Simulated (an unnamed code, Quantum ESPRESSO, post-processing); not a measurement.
# Pt chain with one P atom in line: ballistic transmission, part 4 of 4

How well does the junction conduct in the ballistic limit? It is: Pt chain with one P atom in line.

Quantum ESPRESSO 7.5; plane-wave DFT, PBE, GBRV ultrasoft pseudopotentials; cross-check by the unnamed code with PAW datasets.

So far. Step 3 (The open system): The run is unpolarised; a magnetic state was not tried, may lie lower and would change T. Step 3 (The open system): At no point does T exceed the number of channels.

**5. The same in the unnamed code**

A second code with its own PAW datasets, on the same atoms.

Level of this step: plane-wave DFT, PBE, unnamed-code PAW (unnamed code).

input.yaml reads:

```yaml
crystal:
  lattice:
    - [7.5, 0.0, 0.0]
    - [0.0, 7.5, 0.0]
    - [0.0, 0.0, 35.6238]
  atoms:
    - { symbol: Pt, position: [0.5, 0.5, 0.0] }
    - { symbol: Pt, position: [0.5, 0.5, 0.0673706904] }
    - { symbol: Pt, position: [0.5, 0.5, 0.1347413808] }
    - { symbol: Pt, position: [0.5, 0.5, 0.2021120711] }
    - { symbol: Pt, position: [0.5, 0.5, 0.2694827615] }
    - { symbol: Pt, position: [0.5, 0.5, 0.3368534519] }
    - { symbol: Pt, position: [0.5, 0.5, 0.4042241423] }
    - { symbol: P, position: [0.5, 0.5, 0.4663146548] }
    - { symbol: Pt, position: [0.5, 0.5, 0.5284051673] }
    - { symbol: Pt, position: [0.5, 0.5, 0.5957758577] }
    - { symbol: Pt, position: [0.5, 0.5, 0.6631465481] }
    - { symbol: Pt, position: [0.5, 0.5, 0.7305172385] }
    - { symbol: Pt, position: [0.5, 0.5, 0.7978879289] }
    - { symbol: Pt, position: [0.5, 0.5, 0.8652586192] }
    - { symbol: Pt, position: [0.5, 0.5, 0.9326293096] }
kpoints:
  mp_grid: { grid: [1, 1, 4] }
hamiltonian:
  xc: pbe
scf:
  occupations: { method: fermi_dirac, width: 0.1 }
  convergence: { dr2_threshold: 1.0e-08 }
output:
  transmission:
    leads: [[0, 1]]
    e_range: [-2.0, 2.0]
    de: 0.05
    kmesh: [1, 1]
    reduced_basis: true
  write_potential: true
  write_density: true
  volumetric_format: npy
  elf: true
```

Started as:

```sh
$ dft run input.yaml --threads 4 --pin off --max-ram 8192MiB --backend cpu --events-out ev --progress --plain --runs-dir out
```

Numbers of over 12 decimals in the logs are rounded to 6 here.

Log:

```text
Engine: dft, aarch64-unknown-linux-gnu
Pseudopotentials: kind: paw
Pseudopotential: Pt, paw, valence charge 18, recommended cutoff 420 eV (normal), Pt.paw
Pseudopotential: P, paw, valence charge 5, recommended cutoff 420 eV (normal), P.paw
Functional definition: PBE
  parameter kappa = 0.804
  parameter beta = 0.066725
  exchange = pbe_x(kappa = kappa, mu = beta*pi^2/3)
  correlation = pbe_c(beta = beta)
Crystal: 15 atoms, lattice volume = 2003.839 Å³
Basis set: ecut = 420 eV, 39199 PW (Γ)
Bands: 155, of which v1, the nominal top of the filled ones, is band 129 counted from 1 (128 counted from 0)
Symmetry: 16 space group operations
Space group: P4/mmm (ITA 123), of the structure as read, at distance tolerance 1.3e-4 Å
k-points: 3 of 4
Non-local potential: Pt, projectors of the file, l = 0: 3, l = 1: 2, l = 2: 2, l = 3: 1
Non-local potential: P, projectors of the file, l = 0: 2, l = 1: 2, l = 2: 2
PAW form: soft (Blöchl's): semilocal exchange-correlation on the pseudo side does not see the compensation charge
PAW one-centre angular grid: Pt, 590 points (default); XC on 64 Gauss nodes
PAW one-centre angular grid: P, 110 points (default); XC on 64 Gauss nodes
Initial density: superposition of atomic densities (neutral atoms: chi_scale 0, normalization atom), corrected by the library's trained network
Initial wavefunctions: pseudopotential atomic-orbital guess
Functional: x = pbe(κ = 0.804, μ = 0.219515), c = pbe(β = 0.066725)
SCF iter   1: F=—  HF=-176042.069274 eV  |F-HF|=—  |Δ(HF+E_count)|=         —  Δρ=7.53e-3  dr2=6.60e0  ethr=1.77e-3  ⟨swp⟩=8.7  Hψ=1953  notcnv=0  defer=1
preconditioner: auto → LDOS  [metal: Δε(μ)=0.022 eV  Ē_g=4.831 eV  σ=0.100 eV  W_gap=0.06  n_scr=248 (ndim 8)  ℏωp=10.0 eV  f_vac=0.699  D(μ)=23.09/eV (n_scr^D=104)  β→1.0]
SCF iter   2: F=—  HF=-176041.907390 eV  |F-HF|=—  |Δ(HF+E_count)|=   1.62e-1  Δρ=3.57e-3  dr2=5.60e-1  ethr=1.77e-3  ⟨swp⟩=2.7  Hψ=585  notcnv=0  defer=15
SCF iter   3: F=—  HF=-176041.913643 eV  |F-HF|=—  |Δ(HF+E_count)|=   6.25e-3  Δρ=1.26e-3  dr2=1.13e-1  ethr=2.18e-4  ⟨swp⟩=2.3  Hψ=725  notcnv=0  defer=15
SCF iter   4: F=—  HF=-176041.906844 eV  |F-HF|=—  |Δ(HF+E_count)|=   6.80e-3  Δρ=2.93e-4  dr2=6.26e-3  ethr=4.41e-5  ⟨swp⟩=1.7  Hψ=486  notcnv=0  defer=15
SCF iter   5: F=—  HF=-176041.906799 eV  |F-HF|=—  |Δ(HF+E_count)|=   4.49e-5  Δρ=1.26e-4  dr2=8.40e-4  ethr=2.44e-6  ⟨swp⟩=2.0  Hψ=665  notcnv=0  defer=15
SCF iter   6: F=—  HF=-176041.906770 eV  |F-HF|=—  |Δ(HF+E_count)|=   2.90e-5  Δρ=4.19e-5  dr2=1.14e-4  ethr=3.27e-7  ⟨swp⟩=2.7  Hψ=656  notcnv=0  defer=15
SCF iter   7: F=—  HF=-176041.906809 eV  |F-HF|=—  |Δ(HF+E_count)|=   3.89e-5  Δρ=2.04e-5  dr2=2.58e-5  ethr=4.44e-8  ⟨swp⟩=1.7  Hψ=454  notcnv=0  defer=15
SCF iter   8: F=—  HF=-176041.906807 eV  |F-HF|=—  |Δ(HF+E_count)|=   1.57e-6  Δρ=7.57e-6  dr2=2.63e-6  ethr=1.00e-8  ⟨swp⟩=2.0  Hψ=641  notcnv=0  defer=15
SCF iter   9: F=—  HF=-176041.904896 eV  |F-HF|=—  |Δ(HF+E_count)|=   1.91e-3  Δρ=3.39e-6  dr2=5.52e-7  ethr=1.02e-9  ⟨swp⟩=2.0  Hψ=622  notcnv=0  defer=15
SCF iter  10: F=—  HF=-176041.904896 eV  |F-HF|=—  |Δ(HF+E_count)|=   1.03e-7  Δρ=1.28e-6  dr2=5.88e-8  ethr=2.15e-10  ⟨swp⟩=2.0  Hψ=605  notcnv=0  defer=15
SCF iter  11: F=-176041.904896 eV  HF=-176041.904896 eV  |F-HF|=6.14e-9  |Δ(HF+E_count)|=   1.53e-8  Δρ=3.81e-7  dr2=5.66e-9  ethr=3.89e-12  ⟨swp⟩=12.0  Hψ=1532  notcnv=0
SCF 1 converged in 11 iterations: F = -176041.904896 eV  dr2 = 5.66e-9
  greatest PAW one-centre occupation: 1.000 electrons in one spin orbital (limit 2), on the Pt atom at site 11 (counted from 0), in its partial waves of l = 0
transmission: 44 of 264 steps passed
transmission: 88 of 264 steps passed
[...]
transmission: 264 of 264 steps passed
WARN: The output density's exchange-correlation potential varies sharply where the density is thin. Do not read a vacuum level from v_tot or v_xc, or from such a field of the output density. On a cell that repeats whose density bears no net charge and no dipole along the vacuum's axis use v_es (v_loc + v_h of the components); under efield.dipole_correction with no amplitude use v_es + v_field, which holds any externa [...]
SCF converged after 11 iterations
Free energy (F): -176041.904896 eV
Harris-Foulkes:  -176041.904896 eV  (|F-HF|=6.14e-9)
Internal energy: -176041.054161 eV  (E = F + TS)
E sigma→0 (E₀):  -176041.479529 eV
Entropy (-TS):   -0.850735 eV (-56.716 meV/atom)
Fermi energy:    -2.967161 eV
--- Per-component energies (eV) ---
  E_band       = -8092.563058
  E_kinetic    = 8971.377036
  E_local      = -75753.796886  (includes V_loc(G=0)·N_el)
  E_nonlocal   = 2859.643589
  E_hartree    = 32073.631814
  E_xc         = -3681.270069
  E_vxc        = -4234.933116  (∫ρ·V_xc dr)
  E_paw        = -132942.129677  (= ΣΔE_a)
  E_vpaw       = -4082.122797  (= ΣTr[D̂ρ^β])
  E_aug_tail   = 0.002703  (compensation charges beyond the density's cutoff)
  E_ewald      = -7568.512671
  E_smearing   = -0.850735  (= −TS)
  E_closure    = 0.000000  (closes the sum)
  Σ components = -176041.904896   (vs F -176041.904896, Δ=0.00e0)
--- Band table (eV) ---
  k-point 0: bands = [... 125 lower, -3.2504, -3.0311, -2.9209, -2.9209, -2.8118, -2.7663, -2.7663, -2.7493, ... 22 higher]
  k-point 1: bands = [... 125 lower, -3.1968, -3.0628, -3.0628, -3.0457, -2.8827, -2.7990, -2.6957, -2.6453, ... 22 higher]
  k-point 2: bands = [... 125 lower, -3.2097, -3.2097, -3.1241, -3.0836, -2.9721, -2.7975, -2.6992, -2.5501, ... 22 higher]
--- Transmission ---
  basis      : 497 plane waves across, 44 finite elements along
  points     : 1, standing for a mesh of 1 x 1
  energies   : 81 from -2.000000 to 2.000000 eV about the Fermi level, 0.050000 eV apart; the leads are filled to 0.000000 eV, and channels, transmission and decay are at 0.000000 eV
  crystal 0  : Pt1, at the sites [0, 1], period 2.4000 Å, over 33.60 Å; its Hamiltonian steps by up to 17.8 meV
    offset         : up to 0.0000 Å between an atom of the period and one for which it stands
    channels       : 4.000000e0 a spin
    conductance    : none, the energies end too early or step too widely for 300 K: set another output.transmission.e_range or a lower de, or, where they end at an eighth of basis.ecutwfc, a higher one
  junction   : crystal 0 to crystal 0, -0.50 to 32.72 Å
    transmission   : 2.303304e0 a spin
    error estimate : 4.090658e-4 a spin from the reduction of the transverse basis, at the most 1.735249e-3 at -0.450000 eV
    conductance    : none, the energies end too early or step too widely for 300 K: set another output.transmission.e_range or a lower de, or, where they end at an eighth of basis.ecutwfc, a higher one
```

Run time: 49 s. Hardware: 4 threads of Arm Neoverse V2, shared host; peak memory 4 GiB.

Read from the output:

| Item | Value |
| --- | --- |
| free energy | -176041.9049 eV |
| energy at zero smearing | -176041.4795 eV |
| smearing term TS | 0.8507 eV |
| Fermi energy | -2.967 eV |
| symmetry operations | 16 |
| transmission at the Fermi level, one spin | 2.303 |
| step of the lead's Hamiltonian over a period | 17.8 meV |

Per spin. The transmission by energy, zero at the Fermi level:

energy (eV), transmission and a bar from the least value:
```
    -2.00       2.20 ############################
    -1.90       2.20 ############################
    -1.80       2.20 ############################
    -1.70       2.20 ############################
    -1.55       2.21 ############################
    -1.45       2.22 ############################
    -1.35       2.23 #############################
    -1.25       2.24 #############################
    -1.15       2.26 #############################
    -1.05       2.28 #############################
    -0.90       2.25 #############################
    -0.80       2.23 #############################
    -0.70       2.22 ############################
    -0.60       2.22 ############################
    -0.50       2.23 #############################
    -0.45       2.31 ##############################
    -0.40       2.25 #############################
    -0.25       2.29 ##############################
    -0.15       2.30 ##############################
    -0.05       2.31 ##############################
     0.00       2.30 ##############################
     0.05       2.30 ##############################
     0.15       2.28 #############################
     0.25       2.21 ############################
     0.40       1.83 ######################
     0.50       1.56 #################
     0.60       1.27 ############
     0.70       0.97 #######
     0.80       0.65 ##
     0.90       0.62 #
     1.05       0.60 #
     1.15       0.60 #
     1.25       0.59 #
     1.35       0.58 
     1.45       0.58 
     1.55       0.58 
     1.70       0.57 
     1.80       0.57 
     1.90       0.56 
     2.00       0.56
```

Per spin. Open channels against energy, zero at the Fermi level:

| energy (eV) | open channels |
| --- | --- |
| -2.000 | 3 |
| -1.800 | 3 |
| -1.600 | 3 |
| -1.400 | 6 |
| -1.200 | 6 |
| -1.000 | 6 |
| -0.800 | 6 |
| -0.600 | 6 |
| -0.400 | 6 |
| -0.200 | 4 |
| 0.000 | 4 |
| 0.200 | 4 |
| 0.400 | 3 |
| 0.600 | 3 |
| 0.800 | 3 |
| 1.000 | 1 |
| 1.200 | 1 |
| 1.400 | 1 |
| 1.600 | 1 |
| 1.800 | 1 |
| 2.000 | 1 |

ELF in the ca plane at fractional y = 0.500, with atoms of Pt and P within 0.2 Å of it. It is the smooth field of the valence electrons, not physical close to the nuclei.

Values, 11 rows by 16 columns, each cell a mean:
```
0.01 0.01 0.01 0.01 0.01 0.01 0.01 0.01 0.00 0.00 0.00 0.01 0.01 0.01 0.01 0.01
0.04 0.03 0.05 0.03 0.05 0.03 0.05 0.06 0.02 0.02 0.03 0.06 0.03 0.05 0.04 0.03
0.16 0.13 0.17 0.11 0.17 0.12 0.15 0.18 0.15 0.18 0.14 0.19 0.11 0.16 0.14 0.13
0.29 0.26 0.31 0.24 0.31 0.26 0.28 0.32 0.49 0.62 0.35 0.34 0.24 0.30 0.27 0.26
0.44 0.38 0.55 0.31 0.55 0.39 0.43 0.49 0.63 0.60 0.48 0.57 0.32 0.51 0.42 0.39
0.54 0.45 0.66 0.35 0.65 0.46 0.53 0.60 0.53 0.26 0.53 0.68 0.38 0.62 0.51 0.47
0.39 0.34 0.48 0.29 0.47 0.35 0.37 0.43 0.64 0.72 0.45 0.49 0.29 0.44 0.37 0.34
0.26 0.22 0.27 0.20 0.27 0.22 0.25 0.29 0.38 0.49 0.29 0.30 0.20 0.26 0.24 0.22
0.12 0.09 0.13 0.08 0.13 0.09 0.11 0.13 0.09 0.10 0.10 0.15 0.08 0.12 0.10 0.09
0.03 0.02 0.03 0.02 0.03 0.02 0.03 0.04 0.01 0.01 0.02 0.04 0.02 0.03 0.03 0.02
0.01 0.00 0.01 0.00 0.01 0.00 0.01 0.01 0.00 0.00 0.00 0.01 0.00 0.01 0.01 0.00
```
Columns run along c (16.0 Å, from fractional 0.21 to 0.66 of the cell), rows up along a (7.5 Å). Atoms in or near the plane, at fractional coordinates: Pt at (0.27, 0.50), Pt at (0.34, 0.50), Pt at (0.40, 0.50), P at (0.47, 0.50), Pt at (0.53, 0.50), Pt at (0.60, 0.50).

Valence density in the ca plane at fractional y = 0.500, with atoms of Pt and P within 0.2 Å of it. It is the smooth field of the valence electrons, not physical close to the nuclei.

Ten steps, logarithmic in the rise over the least value, from '0' (0 e/Å³) to '9' (11 e/Å³), each cell a mean:
```
00000000000000000000000000000000000000000000
00000000000000000000000000000000000000000000
00000000000000000000000000000000000000000000
00000000000000000000000000000000000000000000
00000000000000000000000000000000000000000000
10000111000011000011100000000011100001100001
22112232111232211123221112111223221122321112
64224565323466432356532333332356532346643235
86446898534788743589854443444589863478875357
98547999645899854799974431344799974589986469
97447998645899754699864432344689964579985468
75335776434677533477643333333467743357764346
43222443222344322234322222222234322234432223
11111111111111111111111111111111111111111111
00000000000000000000000000000000000000000000
00000000000000000000000000000000000000000000
00000000000000000000000000000000000000000000
00000000000000000000000000000000000000000000
00000000000000000000000000000000000000000000
00000000000000000000000000000000000000000000
```
Columns run along c (16.0 Å, from fractional 0.21 to 0.66 of the cell), rows up along a (7.5 Å). Atoms in or near the plane, at fractional coordinates: Pt at (0.27, 0.50), Pt at (0.34, 0.50), Pt at (0.40, 0.50), P at (0.47, 0.50), Pt at (0.53, 0.50), Pt at (0.60, 0.50).

The unnamed code finds T = 2.30 against pwcond's 2.33.

**6. All levels side by side**

All levels:

| step | T at the Fermi level (per spin) | conductance (G0) | r.m.s. T(E) from the first | CPU time of the step (s) | peak memory (GiB) |
| --- | --- | --- | --- | --- | --- |
| unnamed code | 2.303 | - | 0 | 178 | 3.973 |
| pwcond | 2.326 | 2.326 | 0.02672 | - | - |
| pwcond, changed setting | 2.311 | 2.311 | 0.0358 | - | - |

Per spin. Transmission against energy, zero at the Fermi level:

| energy (eV) | unnamed code | pwcond | pwcond, changed setting |
| --- | --- | --- | --- |
| -2.00 | 2.20 | 2.29 | 2.27 |
| -1.90 | 2.20 | 2.23 | 2.24 |
| -1.80 | 2.20 | 2.20 | 2.20 |
| -1.70 | 2.20 | 2.19 | 2.18 |
| -1.60 | 2.21 | 2.19 | 2.18 |
| -1.50 | 2.22 | 2.19 | 2.18 |
| -1.40 | 2.23 | 2.21 | 2.19 |
| -1.20 | 2.25 | 2.24 | 2.21 |
| -1.10 | 2.27 | 2.27 | 2.24 |
| -1.00 | 2.28 | 2.27 | 2.24 |
| -0.90 | 2.25 | 2.27 | 2.25 |
| -0.80 | 2.23 | 2.24 | 2.23 |
| -0.70 | 2.22 | 2.22 | 2.21 |
| -0.60 | 2.22 | 2.21 | 2.19 |
| -0.50 | 2.23 | 2.17 | 2.16 |
| -0.40 | 2.25 | 2.20 | 2.18 |
| -0.30 | 2.28 | 2.24 | 2.22 |
| -0.20 | 2.30 | 2.28 | 2.26 |
| -0.10 | 2.31 | 2.31 | 2.29 |
| 0.00 | 2.30 | 2.33 | 2.31 |
| 0.10 | 2.29 | 2.33 | 2.33 |
| 0.20 | 2.26 | 2.28 | 2.30 |
| 0.30 | 2.12 | 2.13 | 2.18 |
| 0.40 | 1.83 | 1.80 | 1.87 |
| 0.50 | 1.56 | 1.51 | 1.58 |
| 0.60 | 1.27 | 1.23 | 1.31 |
| 0.70 | 0.973 | 0.956 | 1.04 |
| 0.80 | 0.654 | 0.627 | 0.738 |
| 0.90 | 0.618 | 0.614 | 0.614 |
| 1.00 | 0.607 | 0.605 | 0.605 |
| 1.10 | 0.599 | 0.598 | 0.598 |
| 1.20 | 0.592 | 0.592 | 0.592 |
| 1.40 | 0.582 | 0.583 | 0.583 |
| 1.50 | 0.577 | 0.579 | 0.579 |
| 1.60 | 0.573 | 0.576 | 0.576 |
| 1.70 | 0.570 | 0.572 | 0.572 |
| 1.80 | 0.566 | 0.569 | 0.568 |
| 1.90 | 0.563 | 0.565 | 0.565 |
| 2.00 | 0.559 | 0.561 | 0.561 |

**7. A check by hand**

G = 2.33 × 77.48 µS = 180 µS a cell, a resistance of 5.55 kΩ.

**8. Results**

| Quantity | Value |
| --- | --- |
| conductance from T at the Fermi level, a cell (G₀ = 2e²/h) | 2.33 G₀ |
| lead channels per spin | 4.00 |
| the same conductance by the unnamed code | 2.30 G₀ |

The junction conducts 2.33 G₀ a cell at the Fermi level (PBE, GBRV ultrasoft). At the Fermi level the junction passes 58 % of what the leads offer. At the Fermi level pwcond and the unnamed code differ by 0.99 %, a close match. Over -2 to 2 eV, T lies between 0.56 and 2.3 per spin. The geometry is as built, not relaxed, and the leads are short. The chain ran without spin polarisation; chains of d metals can be magnetic. Spin-orbit coupling is left out; depending on the atoms that carry the levels of interest, it can split and shift them by tenths of an eV to an eV or more.

[Logs are printed without paths, hosts, clocks, repeated set-up lines and the standing remarks that a program may print on its own settings, such as how far it seeks lower states.]

[Hosts, paths, dates, database ids (printed as entryN), source tags and the programs' standing remarks are cut or masked in the printed files.]

[Maps of the electrostatic potential energy from the unnamed code leave out the sawtooth potential of an applied field or a dipole correction, so their vacuum need not be flat; planar profiles and work functions include it.]
